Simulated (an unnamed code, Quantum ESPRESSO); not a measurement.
# tetragonal PbO, 1 layer in an electric field, part 3 of 6

Wanted: polarisability and gap of tetragonal PbO, 1 layer against a perpendicular field.

Quantum ESPRESSO 7.5; plane-wave DFT, PBE, GBRV ultrasoft pseudopotentials; geometry and cross-check by the unnamed code with PAW datasets.

So far. Step 3 (Self-consistent run: no field): The run needed 20 iterations to bring the estimated error under 1e-09 Ry; the largest force on any atom, held or free, is 0.03 eV/Å. Step 4 (Electrostatic potential): The vacuum is flat to 0.2 meV/Å, so its level is well defined. Inside the slab the curve depends on the local part of the pseudopotentials; only the vacuum level has a meaning of its own.

**5. Band structure: no field**

A bands run reads the converged density and follows the path given under K_POINTS.

Input file f0.bands.in:

```
&control
  prefix = 'f0.bands'
  outdir = './out'
  pseudo_dir = './pseudo'
  calculation = 'bands'
  tefield = .true.
  dipfield = .true.
/
&system
  ibrav = 0
  nat = 4
  ntyp = 2
  ecutwfc = 40
  ecutrho = 200
  occupations = 'smearing'
  smearing = 'fd'
  degauss = 0.004
  edir = 3
  emaxpos = 0.97
  eopreg = 0.04
  eamp = 0.0
  nbnd = 26
/
&electrons
  conv_thr = 1e-07
  mixing_beta = 0.4
  electron_maxstep = 120
  mixing_mode = 'local-TF'
/
ATOMIC_SPECIES
  Pb  207.2000  pb_pbe_v1.uspp.F.UPF
  O   15.9990  o_pbe_v1.2.uspp.F.UPF
CELL_PARAMETERS angstrom
  4.04953774610446 0.00000000000000 -0.00000000000000
  0.00000000000000 4.04953774610446 0.00000000000000
  -0.00000000000000 0.00000000000000 18.41421356240000
ATOMIC_POSITIONS crystal
  Pb  0.500000000000 0.000000000000 0.435115647547
  O   -0.000000000000 -0.000000000000 0.500000004129
  O   0.500000000000 0.500000000000 0.500000004129
  Pb  -0.000000000000 0.500000000000 0.564884344194
K_POINTS crystal_b
4
  0.0000000000 0.0000000000 0.0000000000 14
  0.5000000000 0.0000000000 0.0000000000 14
  0.5000000000 0.5000000000 0.0000000000 14
  0.0000000000 0.0000000000 0.0000000000 1
```

Command:

```sh
> cp -r out/f0.save out/f0.bands.save
> cp out/f0.xml out/f0.bands.xml
> OMP_NUM_THREADS=1 mpirun -n 4 pw.x -nk 4 -in f0.bands.in > f0.bands.out
```

Log:

```text
[banner, memory and clock lines left out]
Program PWSCF v.7.5 starts

          URL

     Presently no symmetry can be used with electric field

     Atomic positions and unit cell read from directory:
     ./out/f0.bands.save/

     G-vector sticks info

     bravais-lattice index     =            0
     lattice parameter (alat)  =       7.6525  a.u.
     unit-cell volume          =    2037.7959 (a.u.)^3
     number of atoms/cell      =            4
     number of atomic types    =            2
     number of electrons       =        40.00
     number of Kohn-Sham states=           26
     kinetic-energy cutoff     =      40.0000  Ry
     charge density cutoff     =     200.0000  Ry
     Exchange-correlation= SLA  PW   PBE  PBE
                           (   1   4   3   4   0   0   0)

     celldm(1)=   7.652517  celldm(2)=   0.000000  celldm(3)=   0.000000
     celldm(4)=   0.000000  celldm(5)=   0.000000  celldm(6)=   0.000000

     crystal axes: (cart. coord. in units of alat)
               a(1) = (   1.000000   0.000000  -0.000000 )
               a(2) = (   0.000000   1.000000   0.000000 )
               a(3) = (  -0.000000   0.000000   4.547238 )

     reciprocal axes: (cart. coord. in units 2 pi/alat)
               b(1) = (  1.000000 -0.000000  0.000000 )
               b(2) = ( -0.000000  1.000000 -0.000000 )
               b(3) = (  0.000000 -0.000000  0.219914 )

     PseudoPot. # 1 for Pb read from file:
     ./pseudo/pb_pbe_v1.uspp.F.UPF
     Pseudo is Ultrasoft + core correction, Zval = 14.0
     Generated by new atomic code, or converted to UPF format
     Using radial grid of  899 points,  6 beta functions with:
                l(1) =   0
                l(2) =   0
                l(3) =   1
                l(4) =   1
                l(5) =   2
                l(6) =   2
     Q(r) pseudized with  6 coefficients,  rinner =    1.000   1.000   1.000
                                                       1.000   1.000

     PseudoPot. # 2 for O  read from file:
     ./pseudo/o_pbe_v1.2.uspp.F.UPF
     Pseudo is Ultrasoft + core correction, Zval =  6.0
     Generated by new atomic code, or converted to UPF format
     Using radial grid of  737 points,  5 beta functions with:
                l(1) =   0
                l(2) =   0
                l(3) =   1
                l(4) =   1
                l(5) =   2
     Q(r) pseudized with  8 coefficients,  rinner =    0.900   0.900   0.900
                                                       0.900   0.900

     atomic species   valence    mass     pseudopotential
     Pb               14.00   207.20000     Pb( 1.00)
     O                 6.00    15.99900     O ( 1.00)

     No symmetry found

   Cartesian axes

     site n.     atom                  positions (alat units)
         1        Pb     tau(   1) = (   0.5000000   0.0000000   1.9785746  )
         2        O      tau(   2) = (  -0.0000000   0.0000000   2.2736192  )
         3        O      tau(   3) = (   0.5000000   0.5000000   2.2736192  )
         4        Pb     tau(   4) = (   0.0000000   0.5000000   2.5686638  )

     number of k points=    43  Fermi-Dirac smearing, width (Ry)=  0.0040
                       cart. coord. in units 2pi/alat
        k(    1) = (   0.0000000   0.0000000   0.0000000), wk =   0.0465116
        k(    2) = (   0.0357143   0.0000000   0.0000000), wk =   0.0465116
        k(    3) = (   0.0714286   0.0000000   0.0000000), wk =   0.0465116
        k(    4) = (   0.1071429   0.0000000   0.0000000), wk =   0.0465116
        k(    5) = (   0.1428571   0.0000000   0.0000000), wk =   0.0465116
        k(    6) = (   0.1785714   0.0000000   0.0000000), wk =   0.0465116
        k(    7) = (   0.2142857   0.0000000   0.0000000), wk =   0.0465116
        k(    8) = (   0.2500000   0.0000000   0.0000000), wk =   0.0465116
        k(    9) = (   0.2857143   0.0000000   0.0000000), wk =   0.0465116
        k(   10) = (   0.3214286   0.0000000   0.0000000), wk =   0.0465116
        k(   11) = (   0.3571429   0.0000000   0.0000000), wk =   0.0465116
        k(   12) = (   0.3928571   0.0000000   0.0000000), wk =   0.0465116
        k(   13) = (   0.4285714   0.0000000   0.0000000), wk =   0.0465116
        k(   14) = (   0.4642857   0.0000000   0.0000000), wk =   0.0465116
        k(   15) = (   0.5000000   0.0000000   0.0000000), wk =   0.0465116
        k(   16) = (   0.5000000   0.0357143   0.0000000), wk =   0.0465116
        k(   17) = (   0.5000000   0.0714286   0.0000000), wk =   0.0465116
        k(   18) = (   0.5000000   0.1071429   0.0000000), wk =   0.0465116
        k(   19) = (   0.5000000   0.1428571   0.0000000), wk =   0.0465116
        k(   20) = (   0.5000000   0.1785714   0.0000000), wk =   0.0465116
        k(   21) = (   0.5000000   0.2142857   0.0000000), wk =   0.0465116
        k(   22) = (   0.5000000   0.2500000   0.0000000), wk =   0.0465116
        k(   23) = (   0.5000000   0.2857143   0.0000000), wk =   0.0465116
        k(   24) = (   0.5000000   0.3214286   0.0000000), wk =   0.0465116
        k(   25) = (   0.5000000   0.3571429   0.0000000), wk =   0.0465116
        k(   26) = (   0.5000000   0.3928571   0.0000000), wk =   0.0465116
        k(   27) = (   0.5000000   0.4285714   0.0000000), wk =   0.0465116
        k(   28) = (   0.5000000   0.4642857   0.0000000), wk =   0.0465116
        k(   29) = (   0.5000000   0.5000000   0.0000000), wk =   0.0465116
        k(   30) = (   0.4642857   0.4642857   0.0000000), wk =   0.0465116
        k(   31) = (   0.4285714   0.4285714   0.0000000), wk =   0.0465116
        k(   32) = (   0.3928571   0.3928571   0.0000000), wk =   0.0465116
        k(   33) = (   0.3571429   0.3571429   0.0000000), wk =   0.0465116
        k(   34) = (   0.3214286   0.3214286   0.0000000), wk =   0.0465116
        k(   35) = (   0.2857143   0.2857143   0.0000000), wk =   0.0465116
        k(   36) = (   0.2500000   0.2500000   0.0000000), wk =   0.0465116
        k(   37) = (   0.2142857   0.2142857   0.0000000), wk =   0.0465116
        k(   38) = (   0.1785714   0.1785714   0.0000000), wk =   0.0465116
        k(   39) = (   0.1428571   0.1428571   0.0000000), wk =   0.0465116
        k(   40) = (   0.1071429   0.1071429   0.0000000), wk =   0.0465116
        k(   41) = (   0.0714286   0.0714286   0.0000000), wk =   0.0465116
        k(   42) = (   0.0357143   0.0357143   0.0000000), wk =   0.0465116
        k(   43) = (   0.0000000   0.0000000   0.0000000), wk =   0.0465116

     Dense  grid:    97433 G-vectors     FFT dimensions: (  36,  36, 160)

     Smooth grid:    69745 G-vectors     FFT dimensions: (  32,  32, 144)

     Check: negative core charge=   -0.000005

[...]
k = 0.5000 0.1071 0.0000 (  8708 PWs)   bands (ev):

   -18.3713 -18.3713 -16.5740 -16.5740 -16.5369 -16.5369 -16.4610 -16.4610
   -16.4401 -16.4400 -15.7590 -15.7590  -7.8356  -7.8356  -4.0235  -4.0235
    -3.0583  -3.0583  -1.8239  -1.8239   2.2492   2.2492   3.8008   3.8008
     5.2296   5.2296

          k = 0.5000 0.1429 0.0000 (  8704 PWs)   bands (ev):

   -18.3688 -18.3688 -16.5687 -16.5687 -16.5337 -16.5337 -16.4605 -16.4605
   -16.4414 -16.4414 -15.7492 -15.7492  -7.9045  -7.9045  -4.0969  -4.0969
    -2.8807  -2.8807  -1.8513  -1.8513   2.2572   2.2572   3.8770   3.8770
     5.1039   5.1039

          k = 0.5000 0.1786 0.0000 (  8696 PWs)   bands (ev):

   -18.3659 -18.3659 -16.5621 -16.5620 -16.5300 -16.5300 -16.4598 -16.4598
   -16.4429 -16.4429 -15.7375 -15.7375  -7.9876  -7.9876  -4.1475  -4.1475
    -2.7026  -2.7026  -1.8856  -1.8856   2.2632   2.2632   3.9622   3.9623
     4.9200   4.9200

          k = 0.5000 0.2143 0.0000 (  8704 PWs)   bands (ev):

   -18.3630 -18.3630 -16.5546 -16.5546 -16.5255 -16.5255 -16.4591 -16.4591
   -16.4442 -16.4442 -15.7246 -15.7246  -8.0809  -8.0808  -4.1746  -4.1745
    -2.5317  -2.5317  -1.9242  -1.9242   2.2639   2.2639   4.0387   4.0387
     4.7651   4.7651

          k = 0.5000 0.2500 0.0000 (  8702 PWs)   bands (ev):

   -18.3601 -18.3601 -16.5475 -16.5475 -16.5195 -16.5194 -16.4583 -16.4583
   -16.4454 -16.4454 -15.7111 -15.7111  -8.1795  -8.1795  -4.1797  -4.1797
    -2.3797  -2.3797  -1.9586  -1.9586   2.2556   2.2556   4.0757   4.0757
     4.6927   4.6927

          k = 0.5000 0.2857 0.0000 (  8688 PWs)   bands (ev):

   -18.3574 -18.3574 -16.5423 -16.5423 -16.5111 -16.5111 -16.4575 -16.4575
   -16.4463 -16.4463 -15.6976 -15.6976  -8.2783  -8.2783  -4.1659  -4.1659
    -2.2742  -2.2742  -1.9636  -1.9636   2.2356   2.2356   4.0588   4.0588
     4.7261   4.7261

          k = 0.5000 0.3214 0.0000 (  8688 PWs)   bands (ev):

   -18.3551 -18.3551 -16.5392 -16.5392 -16.5009 -16.5009 -16.4568 -16.4568
   -16.4469 -16.4469 -15.6850 -15.6850  -8.3722  -8.3722  -4.1375  -4.1375
    -2.2511  -2.2511  -1.9047  -1.9047   2.2034   2.2034   4.0220   4.0220
     4.8314   4.8314

          k = 0.5000 0.3571 0.0000 (  8700 PWs)   bands (ev):

   -18.3532 -18.3532 -16.5377 -16.5377 -16.4901 -16.4901 -16.4561 -16.4561
   -16.4473 -16.4473 -15.6736 -15.6736  -8.4564  -8.4564  -4.0999  -4.0999
    -2.2852  -2.2852  -1.8072  -1.8072   2.1619   2.1619   3.9993   3.9993
     4.9663   4.9663

          k = 0.5000 0.3929 0.0000 (  8696 PWs)   bands (ev):

   -18.3518 -18.3518 -16.5370 -16.5370 -16.4803 -16.4803 -16.4554 -16.4553
   -16.4475 -16.4475 -15.6642 -15.6642  -8.5266  -8.5266  -4.0594  -4.0594
    -2.3352  -2.3352  -1.7118  -1.7118   2.1174   2.1174   4.0001   4.0001
     5.1033   5.1033

          k = 0.5000 0.4286 0.0000 (  8698 PWs)   bands (ev):

   -18.3508 -18.3508 -16.5368 -16.5368 -16.4726 -16.4726 -16.4544 -16.4544
   -16.4479 -16.4479 -15.6571 -15.6571  -8.5794  -8.5794  -4.0231  -4.0231
    -2.3816  -2.3816  -1.6359  -1.6359   2.0780   2.0780   4.0182   4.0182
     5.2218   5.2218

          k = 0.5000 0.4643 0.0000 (  8696 PWs)   bands (ev):

   -18.3502 -18.3502 -16.5368 -16.5367 -16.4679 -16.4679 -16.4532 -16.4532
   -16.4484 -16.4484 -15.6527 -15.6527  -8.6122  -8.6122  -3.9977  -3.9977
    -2.4139  -2.4138  -1.5876  -1.5876   2.0509   2.0509   4.0396   4.0396
     5.3027   5.3027

          k = 0.5000 0.5000 0.0000 (  8708 PWs)   bands (ev):

   -18.3500 -18.3500 -16.5368 -16.5368 -16.4664 -16.4664 -16.4525 -16.4525
   -16.4487 -16.4487 -15.6513 -15.6513  -8.6233  -8.6232  -3.9886  -3.9886
    -2.4254  -2.4254  -1.5711  -1.5711   2.0413   2.0413   4.0491   4.0491
     5.3309   5.3309

          k = 0.4643 0.4643 0.0000 (  8702 PWs)   bands (ev):

   -18.3525 -18.3482 -16.5374 -16.5361 -16.4702 -16.4684 -16.4547 -16.4532
   -16.4483 -16.4479 -15.6655 -15.6430  -8.6148  -8.5874  -4.0400  -3.9721
    -2.4346  -2.3716  -1.6312  -1.5764   2.0258   2.0961   4.0031   4.0573
     5.2457   5.3019

          k = 0.4286 0.4286 0.0000 (  8695 PWs)   bands (ev):

   -18.3601 -18.3431 -16.5395 -16.5340 -16.4809 -16.4737 -16.4597 -16.4550
   -16.4476 -16.4469 -15.7064 -15.6190  -8.5903  -8.4824  -4.1714  -3.9229
    -2.4616  -2.2328  -1.7998  -1.5922   1.9908   2.2501   3.8877   4.0814
     5.0099   5.2131

          k = 0.3929 0.3929 0.0000 (  8673 PWs)   bands (ev):

   -18.3728 -18.3349 -16.5430 -16.5307 -16.4967 -16.4814 -16.4666 -16.4579
   -16.4474 -16.4462 -15.7695 -15.5815  -8.5521  -8.3154  -4.3398  -3.8424
    -2.5036  -2.0514  -2.0493  -1.6177   1.9622   2.4806   3.7367   4.1197
     4.6759   5.0837

          k = 0.3571 0.3571 0.0000 (  8683 PWs)   bands (ev):

   -18.3903 -18.3242 -16.5481 -16.5266 -16.5151 -16.4907 -16.4754 -16.4617
   -16.4480 -16.4454 -15.8486 -15.5336  -8.5041  -8.0972  -4.5108  -3.7332
    -2.5555  -2.3498  -1.8606  -1.6514   1.9656   2.7647   3.5636   4.1696
     4.2951   4.9463

          k = 0.3214 0.3214 0.0000 (  8683 PWs)   bands (ev):

   -18.4124 -18.3117 -16.5544 -16.5342 -16.5218 -16.5011 -16.4857 -16.4659
   -16.4493 -16.4443 -15.9365 -15.4785  -8.4516  -7.8415  -4.6614  -3.5985
    -2.6762  -2.6093  -1.6919  -1.6814   2.0185   3.0859   3.3656   3.9013
     4.2275   4.8385

          k = 0.2857 0.2857 0.0000 (  8693 PWs)   bands (ev):

   -18.4384 -18.2981 -16.5619 -16.5521 -16.5171 -16.5121 -16.4971 -16.4701
   -16.4513 -16.4428 -16.0267 -15.4192  -8.4005  -7.5640  -4.7769  -3.4427
    -3.0088  -2.6544  -1.7374  -1.5256   2.1288   3.1364   3.4344   3.5136
     4.2890   4.5707

          k = 0.2500 0.2500 0.0000 (  8687 PWs)   bands (ev):

   -18.4675 -18.2841 -16.5701 -16.5678 -16.5233 -16.5128 -16.5091 -16.4735
   -16.4537 -16.4409 -16.1138 -15.3586  -8.3564  -7.2818  -4.8484  -3.3326
    -3.2714  -2.6791  -1.7862  -1.3988   2.2948   2.8758   3.1447   3.8041
     4.2187   4.3493

          k = 0.2143 0.2143 0.0000 (  8707 PWs)   bands (ev):

   -18.4982 -18.2707 -16.5806 -16.5784 -16.5342 -16.5213 -16.5098 -16.4753
   -16.4563 -16.4388 -16.1938 -15.2993  -8.3234  -7.0121  -4.8728  -3.6356
    -3.0909  -2.6720  -1.8368  -1.3023   2.4788   2.5914   2.8342   3.9074
     4.1909   4.4037

          k = 0.1786 0.1786 0.0000 (  8701 PWs)   bands (ev):

   -18.5288 -18.2583 -16.5905 -16.5863 -16.5442 -16.5329 -16.5081 -16.4752
   -16.4589 -16.4366 -16.2642 -15.2439  -8.3033  -6.7708  -4.8533  -3.9081
    -2.9085  -2.6258  -1.8884  -1.2338   2.2961   2.3676   2.8912   3.6418
     4.1351   4.4483

          k = 0.1429 0.1429 0.0000 (  8705 PWs)   bands (ev):

   -18.5576 -18.2476 -16.5976 -16.5934 -16.5531 -16.5434 -16.5069 -16.4736
   -16.4614 -16.4346 -16.3238 -15.1946  -8.2946  -6.5700  -4.7998  -4.1422
    -2.7319  -2.5406  -1.9408  -1.1889   2.0072   2.0755   3.1799   3.4426
     3.8947   4.4806

          k = 0.1071 0.1071 0.0000 (  8709 PWs)   bands (ev):

   -18.5824 -18.2389 -16.6024 -16.5993 -16.5603 -16.5522 -16.5048 -16.4713
   -16.4635 -16.4329 -16.3723 -15.1537  -8.2942  -6.4164  -4.7277  -4.3312
    -2.5684  -2.4275  -1.9949  -1.1622   1.7458   1.8001   3.2079   3.6015
     3.7061   4.5008

          k = 0.0714 0.0714 0.0000 (  8693 PWs)   bands (ev):

   -18.6016 -18.2325 -16.6053 -16.6037 -16.5657 -16.5590 -16.5009 -16.4692
   -16.4651 -16.4316 -16.4097 -15.1230  -8.2979  -6.3105  -4.6557  -4.4700
    -2.4242  -2.3097  -2.0532  -1.1483   1.5357   1.5733   3.0933   3.5716
     3.9578   4.5111

          k = 0.0357 0.0357 0.0000 (  8703 PWs)   bands (ev):

   -18.6137 -18.2286 -16.6069 -16.6065 -16.5690 -16.5632 -16.4954 -16.4674
   -16.4661 -16.4356 -16.4308 -15.1040  -8.3018  -6.2493  -4.6028  -4.5548
    -2.3030  -2.2188  -2.1193  -1.1423   1.3987   1.4209   3.0197   3.4911
     4.2626   4.5150

          k = 0.0000 0.0000 0.0000 (  8687 PWs)   bands (ev):

   -18.6179 -18.2273 -16.6074 -16.6074 -16.5701 -16.5646 -16.4921 -16.4665
   -16.4665 -16.4461 -16.4305 -15.0975  -8.3034  -6.2294  -4.5834  -4.5834
    -2.2189  -2.1843  -2.1843  -1.1407   1.3511   1.3668   2.9948   3.4643
     4.3912   4.5159

     XML data file, pseudopotentials, collected wavefunctions

[key lines of the parts left out:]
Dipole field          0.0000 Ry au,
```

Band numbers count within the set of bands kept for display. The electronic bands at the labelled points (eV, zero at the highest filled level of the SCF mesh; v1 is the highest filled band, c1 the lowest empty one):

```
  point     v4     v3     v2     v1    c1    c2    c3    c4
      Γ  -1.08  -1.04  -1.04   0.00  2.49  2.51  4.14  4.60
halfway  -1.63  -1.43  -1.10  -0.08  3.38  3.49  4.00  4.77
      X  -2.30  -2.30  -0.65  -0.65  3.38  3.38  4.83  4.83
halfway  -1.24  -1.24  -0.82  -0.82  3.40  3.40  5.22  5.22
      M  -1.28  -1.28  -0.43  -0.43  3.18  3.18  5.19  5.19
halfway  -2.13  -1.54  -0.65  -0.26  3.44  4.02  4.29  4.94
      Γ  -1.08  -1.04  -1.04   0.00  2.49  2.51  4.14  4.60
```

Along this path the valence top lies at Γ and the conduction bottom at Γ.

**6. Self-consistent run: field 0.1 V/Å**

eamp is the field in Hartree atomic units (1 a.u. = 51.42 V/Å). With dipfield on, it is the field in the vacuum beside an isolated sheet. The run starts from the density of the one before.

Input file f1.in:

```
&control
  prefix = 'f1'
  outdir = './out'
  pseudo_dir = './pseudo'
  calculation = 'scf'
  tprnfor = .true.
  tefield = .true.
  dipfield = .true.
/
&system
  ibrav = 0
  nat = 4
  ntyp = 2
  ecutwfc = 40
  ecutrho = 200
  occupations = 'smearing'
  smearing = 'fd'
  degauss = 0.004
  edir = 3
  emaxpos = 0.97
  eopreg = 0.04
  eamp = 0.00194469
/
&electrons
  conv_thr = 1e-09
  mixing_beta = 0.4
  electron_maxstep = 120
  mixing_mode = 'plain'
  startingpot = 'file'
/
ATOMIC_SPECIES
  Pb  207.2000  pb_pbe_v1.uspp.F.UPF
  O   15.9990  o_pbe_v1.2.uspp.F.UPF
CELL_PARAMETERS angstrom
  4.04953774610446 0.00000000000000 -0.00000000000000
  0.00000000000000 4.04953774610446 0.00000000000000
  -0.00000000000000 0.00000000000000 18.41421356240000
ATOMIC_POSITIONS crystal
  Pb  0.500000000000 0.000000000000 0.435115647547
  O   -0.000000000000 -0.000000000000 0.500000004129
  O   0.500000000000 0.500000000000 0.500000004129
  Pb  -0.000000000000 0.500000000000 0.564884344194
K_POINTS automatic
  8 8 1 0 0 0
```

Command:

```sh
> cp -r out/f0.save out/f1.save
> OMP_NUM_THREADS=1 mpirun -n 4 pw.x -nk 4 -in f1.in > f1.out
```

Log:

```text
[banner, memory and clock lines left out]
Program PWSCF v.7.5 starts
[...]
number of electrons       =        40.00
     number of Kohn-Sham states=           24
     kinetic-energy cutoff     =      40.0000  Ry
     charge density cutoff     =     200.0000  Ry
[...]
number of k points=    34  Fermi-Dirac smearing, width (Ry)=  0.0040
[...]
Dense  grid:    97433 G-vectors     FFT dimensions: (  36,  36, 160)
[...]
The initial density is read from file :
[...]
negative rho (up, down):  3.525E-02 0.000E+00
[...]
Starting wfcs are   26 randomized atomic wfcs
[...]
negative rho (up, down):  3.518E-02 0.000E+00
[...]
estimated scf accuracy    <       0.00294096 Ry
[...]
negative rho (up, down):  3.516E-02 0.000E+00
[...]
estimated scf accuracy    <       0.00279534 Ry
[...]
negative rho (up, down):  3.514E-02 0.000E+00
[...]
estimated scf accuracy    <       0.00001283 Ry
[...]
negative rho (up, down):  3.518E-02 0.000E+00
[...]
estimated scf accuracy    <       0.00001608 Ry
[...]
negative rho (up, down):  3.526E-02 0.000E+00
[...]
estimated scf accuracy    <       0.00000862 Ry
[...]
negative rho (up, down):  3.524E-02 0.000E+00
[...]
estimated scf accuracy    <       0.00000309 Ry
[...]
negative rho (up, down):  3.524E-02 0.000E+00
[...]
estimated scf accuracy    <       0.00000064 Ry
[...]
negative rho (up, down):  3.524E-02 0.000E+00
[...]
estimated scf accuracy    <       0.00000003 Ry
[...]
negative rho (up, down):  3.524E-02 0.000E+00
[...]
estimated scf accuracy    <       0.00000002 Ry
[...]
negative rho (up, down):  3.525E-02 0.000E+00
[...]
estimated scf accuracy    <          1.2E-09 Ry
[...]
negative rho (up, down):  3.525E-02 0.000E+00
[...]
Computed dipole along edir(3) :
        Dipole                0.0829 Ry au,          0.2107 Debye
        Dipole field          0.0005 Ry au,
        E field amplitude [Ha a.u.]:  1.9447E-03
        Potential amp.        0.0958 Ry
        Total length         33.4059 bohr
[...]
the Fermi energy is     0.2285 ev
!    total energy              =    -392.94423456 Ry
     estimated scf accuracy    <          4.2E-10 Ry
     smearing contrib. (-TS)   =      -0.00000000 Ry
     internal energy E=F+TS    =    -392.94423456 Ry
[...]
one-electron contribution =   -1352.04155822 Ry
     hartree contribution      =     691.96979328 Ry
     xc contribution           =    -141.38187150 Ry
     ewald contribution        =     408.50968186 Ry
     electric field correction =      -0.00027998 Ry
     convergence has been achieved in  11 iterations
     negative rho (up, down):  3.525E-02 0.000E+00
[...]
Total force =     0.003231     Total SCF correction =     0.000165
[...]
```

Numbers from this step:

| Item | Value |
| --- | --- |
| free energy | -5346.2787 eV |
| Fermi energy | 0.2285 eV |
| dipole along the normal | 0.04387 e·Å |
| valence top, on the run's zero | -1.129 eV |
| conduction bottom, on the run's zero | 1.296 eV |
| gap by band count | 2.425 eV |

The dipole goes from 0.0000 to 0.0439 e Å, 0.4387 e Å per V/Å.

[end of part 3 of 6]

[Logs are printed without paths, hosts, clocks, repeated set-up lines and the standing remarks that a program may print on its own settings, such as how far it seeks lower states.]

[Hosts, paths, dates, database ids (printed as entryN), source tags and the programs' standing remarks are cut or masked in the printed files.]

[Maps of the electrostatic potential energy from the unnamed code leave out the sawtooth potential of an applied field or a dipole correction, so their vacuum need not be flat; planar profiles and work functions include it.]
